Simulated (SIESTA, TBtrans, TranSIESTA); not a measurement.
# Ge chain with one bond drawn out by 0.3 Å: electron transport, first of a series, part 4 of 4

How does the conductance change along a series of junctions, the first being Ge chain with one bond drawn out by 0.3 Å? The current runs along the third cell vector; the first and last atoms are layers of the leads.

SIESTA 5.4.2, TranSIESTA 5.4.2 and TBtrans 5.4.2; PBE, numerical atomic orbitals (DZP), PseudoDojo norm-conserving files converted to PSML; Green functions with half-infinite leads (the session's first sound run).

So far, transmission at the Fermi level: step 4 (T(E) at 0 V, case stretch 0.3 Å) 2.74; step 6 (another cell, case stretch 0.7 Å) 1.83; step 8 (another cell, case stretch 1.2 Å) 0.755; step 10 (another cell, case stretch 1.8 Å) 0.196; step 12 (another cell, case stretch 2.5 Å) 0.0323.

**14. Transmission at zero bias, box 9 × 9 × 31.4 Å, case stretch 3.2 Å**

This step: PBE, numerical atomic orbitals (DZP), PseudoDojo norm-conserving files converted to PSML; open system by non-equilibrium Green functions (TBtrans 5.4.2).

TBT.fdf

```
TS.Voltage 0 eV
%block TBT.k
  1 0 0 0.0
  0 1 0 0.0
  0 0 1 0.0
%endblock TBT.k
%block TBT.Contour.line
  from -2.0125 eV to 2.0125 eV
  delta 0.025 eV
  method mid-rule
%endblock TBT.Contour.line
TBT.T.Bulk true
TBT.DOS.Gf true
TBT.T.Eig 3
TBT.Elecs.Eta 0.0001 eV
TBT.DOS.A true
TBT.Current.Orb true
%include DEV.fdf
```

Run with:

```bash
OMP_NUM_THREADS=1 mpirun -n 2 tbtrans TBT.fdf > s5.tbt0.out
```

The program printed:

```text
[set-up: chosen lines alone; mixer, timer, moment and ruler lines and repeats of a warning are left out throughout]
                           *  WELCOME TO TBtrans  *
reinit: Reading from file TBT.fdf
reinit: System Label: DEV
tbt: Number of transport k-points = 1
tbt: Electronic temperature (reference)             =  300.0000 K
tbt: No applied bias
tbt:           >> Electrodes <<
tbt: >> Left
tbt:   Chemical shift                               =    0.000000 eV
tbt:   Electronic temperature                       =  300.000000 K
[...]
tbt:   Chemical shift                               =    0.000000 eV
tbt:   Electronic temperature                       =  300.000000 K
tbt:   Electrode self-energy imaginary Eta          =  0.1000E-03 eV
ts:              >> TBtrans contour <<
 Left principal cell is perfect!
 Right principal cell is perfect!
Region (4): [A]-device
  [ 5 -- 8 ]
  [ 1 -- 4 ]
  [ 5 -- 6 ]
  [ 9 -- 12 ]
  [ 7 -- 8 ]
Region (4): [TRI] device region
tbt: [memory] sum of electrode and sparse: 0.990 MB
tbt: Estimated file size of DEV.TBT.nc: 1.966 MB
[...]
Currents (ensure entire Fermi function window):
Left -> Right, V [V] / I [A]:  0.00000     V /  0.00000     A
Left -> Right, V [V] / P [W]:  0.00000     V /  0.00000     W
```

It took 4.3 s on 2 MPI ranks of Arm Neoverse V1, shared host; peak memory 0.2 GiB.

One spin. Transmission against energy, zero at the Fermi level:

```
energy (eV)  transmission
     -2.000        9.4e-4
     -1.800       0.00108
     -1.600       0.00123
     -1.400       0.00140
     -1.200       0.00159
     -1.000       0.00182
     -0.800       0.00210
     -0.600       0.00244
     -0.400       0.00286
     -0.200       0.00331
      0.000       0.00378
      0.200       0.00425
      0.400       0.00475
      0.600       0.00530
      0.800       0.00592
      1.000       0.00660
      1.200       0.00737
      1.400       0.00823
      1.600       0.00920
      1.800        0.0103
      2.000        0.0115
```

The conductance is 0.00378 G0, 0.0014 times that of the case stretch 0.3 Å. The largest eigenchannels at the Fermi level pass 0.0033, 2.3e-4 and 2.3e-4. The thermopower is negative, since T(E) rises through the Fermi level.

**15. The series together**

The series side by side:

```
         case  conductance (G₀)  thermopower (μV/K)
stretch 0.3 Å             2.738             0.03172
stretch 0.7 Å             1.824            0.006610
stretch 1.2 Å            0.7542             -0.5667
stretch 1.8 Å            0.1962              -1.757
stretch 2.5 Å           0.03225              -3.248
stretch 3.2 Å          0.003777              -4.529
```

The runs together. Transmission against energy, zero at the Fermi level:

```
energy (eV)  stretch 0.3 Å  stretch 0.7 Å  stretch 1.2 Å  stretch 1.8 Å  stretch 2.5 Å  stretch 3.2 Å
     -2.000          0.913          0.617          0.261         0.0647        0.00940         9.4e-4
     -1.800          0.917          0.630          0.274         0.0700         0.0105        0.00108
     -1.600          0.920          0.641          0.286         0.0753         0.0116        0.00123
     -1.400          0.923          0.651          0.297         0.0809         0.0129        0.00140
     -1.200          0.925          0.660          0.309         0.0866         0.0142        0.00159
     -1.000           1.86          0.823          0.345         0.0959         0.0160        0.00182
     -0.800           2.41           1.15          0.424          0.112         0.0184        0.00210
     -0.600           2.63           1.49          0.541          0.136         0.0216        0.00244
     -0.400           2.71           1.70          0.655          0.163         0.0255        0.00286
     -0.200           2.73           1.80          0.728          0.184         0.0292        0.00331
     -0.050           2.74           1.82          0.751          0.194         0.0315        0.00366
      0.000           2.74           1.83          0.755          0.196         0.0323        0.00378
      0.200           2.73           1.81          0.756          0.203         0.0349        0.00425
      0.400           2.72           1.78          0.747          0.208         0.0375        0.00475
      0.600           2.71           1.74          0.738          0.213         0.0402        0.00530
      0.800           2.69           1.71          0.732          0.219         0.0431        0.00592
      1.000           2.68           1.69          0.731          0.227         0.0464        0.00660
      1.200           2.67           1.68          0.735          0.235         0.0499        0.00737
      1.400           2.66           1.67          0.743          0.244         0.0539        0.00823
      1.600           2.66           1.67          0.754          0.255         0.0582        0.00920
      1.800           2.66           1.68          0.770          0.267         0.0629         0.0103
      2.000           2.66           1.69          0.788          0.280         0.0681         0.0115
```

**16. The series**

This step: conductance over a series of junctions (SIESTA post-processed).

The members are gathered to read the trend.

Conductance against stretch:

```
stretch (Å)  conductance (G0 = 2e²/h, a cell)
       0.30                              2.74
       0.70                              1.82
       1.20                             0.754
       1.80                             0.196
       2.50                            0.0322
       3.20                           0.00378
```

The thermopower by stretch:

```
stretch (Å)  thermopower (μV/K)
       0.30              0.0317
       0.70             0.00661
       1.20              -0.567
       1.80               -1.76
       2.50               -3.25
       3.20               -4.53
```

**17. What came out**

| Quantity | Value |
| --- | --- |
| conductance, stretch 0.3 Å | 2.74 G₀ |
| conductance, stretch 3.2 Å | 0.00378 G₀ |

**Reading.** The conductance goes from 2.74 to 0.00378 G0 as the stretch goes from 0.3 to 3.2 Å, falling at every step. In the case stretch 0.3 Å the junction passes 91 % of what the lead's channels allow, close to ballistic. The geometry stands as built, unrelaxed; at zero bias the first case bears forces up to 0.73 eV/Å on atoms away from the electrode layers. The gap nears the reach of the confined orbitals, which cut the vacuum tails short, so tunnelling comes out too weak there. The leads are evenly spaced chains of single atoms, an idealisation: real ones can dimerise or buckle, and some carry moments. Of the session's 22 records, 8 are not shown: repeated electrode runs and relaxations, cycles of the same form as earlier ones, some side tests of settings, or summaries that rest on unsound runs.

[Logs are printed without paths, hosts, clocks, repeated set-up lines and the standing remarks that a program may print on its own settings, such as how far it seeks lower states.]

[Hosts, paths, dates, database ids (printed as entryN), source tags and the programs' standing remarks are cut or masked in the printed files.]

[The hand estimate by Mott's formula is printed only where it lies within 25 % of the full integral.]
